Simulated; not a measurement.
## Finding the fault: C(110) slab, H on the bottom face, stepped (249 atoms)

Program: an electronic-structure code. The cell: 225 C and 24 H.

Contents of input.yaml:

```yaml
crystal:
  lattice:
    - [10.089, 0.0, 0.0]
    - [0.0, 10.701, 0.0]
    - [0.0, 0.0, 22.24011]
  atoms:
    - { symbol: c, position: [0.87196, 0.17091, 0.26547] }
    - { symbol: C, position: [0.00066, 0.08152, 0.2646] }
    - { symbol: C, position: [0.99597, 0.00215, 0.32166] }
    - { symbol: C, position: [0.87532, 0.25287, 0.32189] }
    - { symbol: C, position: [0.87518, 0.16563, 0.37714] }
    - { symbol: C, position: [1.0e-05, 0.08638, 0.37806] }
    - { symbol: C, position: [0.99995, 0.00031, 0.4339] }
    - { symbol: C, position: [0.87378, 0.24838, 0.43439] }
    - { symbol: C, position: [0.87532, 0.16914, 0.49174] }
    - { symbol: C, position: [0.00207, 0.08262, 0.49309] }
    - { symbol: C, position: [0.99739, 0.00211, 0.54898] }
    - { symbol: C, position: [0.87324, 0.25488, 0.54903] }
    - { symbol: C, position: [0.87365, 0.17005, 0.60471] }
    - { symbol: C, position: [0.00011, 0.08217, 0.60538] }
    - { symbol: C, position: [0.99883, 0.00253, 0.66125] }
    - { symbol: C, position: [0.87714, 0.2517, 0.66268] }
    - { symbol: C, position: [0.87606, 0.1653, 0.71858] }
    - { symbol: C, position: [0.99851, 0.08287, 0.72049] }
    [... 225 atom lines left out ...]
    - { symbol: H, position: [0.62377, 0.55886, 0.22503] }
    - { symbol: H, position: [0.75022, 0.35734, 0.22531] }
    - { symbol: H, position: [0.37427, 0.89269, 0.22643] }
    - { symbol: H, position: [0.50305, 0.6882, 0.22407] }
    - { symbol: H, position: [0.62547, 0.89379, 0.2245] }
    - { symbol: H, position: [0.75035, 0.69254, 0.22566] }
kpoints:
  mp_grid: { grid: [1, 1, 1] }
hamiltonian:
  xc: pbe
  dispersion: d3bj
scf:
  occupations: { method: fermi_dirac, width: 0.025 }
  max_iter: 75
output:
  forces: true
```

Launch:

```sh
$ dft run input.yaml --threads 4 --pin off --max-ram 15872MiB --backend cpu --events-out ev --progress --plain --runs-dir out
```

What it wrote:

```text
Error: YAML parse error: error: line 7 column 17: `c` is not an element symbol (H … Og, case-exact)
 --> <input>:7:17
  |
5 |     - [0.0, 0.0, 22.24011]
6 |   atoms:
7 |     - { symbol: c, position: [0.87196, 0.17091, 0.26547] }
  |                 ^ `c` is not an element symbol (H … Og, case-exact)
8 |     - { symbol: C, position: [0.00066, 0.08152, 0.2646] }
9 |     - { symbol: C, position: [0.99597, 0.00215, 0.32166] }
  |
```

Run time: 0.02 s. Hardware: 4 threads of Arm Neoverse V2, shared host; peak memory 0.02 GiB.

Q: Name the fault and the fix.

An unknown element: crystal.atoms[0].symbol = "c".

The fix is to type the element's symbol rightly.

The program refused it before any cycle.

[Logs are printed without paths, hosts, clocks, repeated set-up lines and the standing remarks that a program may print on its own settings, such as how far it seeks lower states.]

[Hosts, paths, dates, database ids (printed as entryN), source tags and the programs' standing remarks are cut or masked in the printed files.]
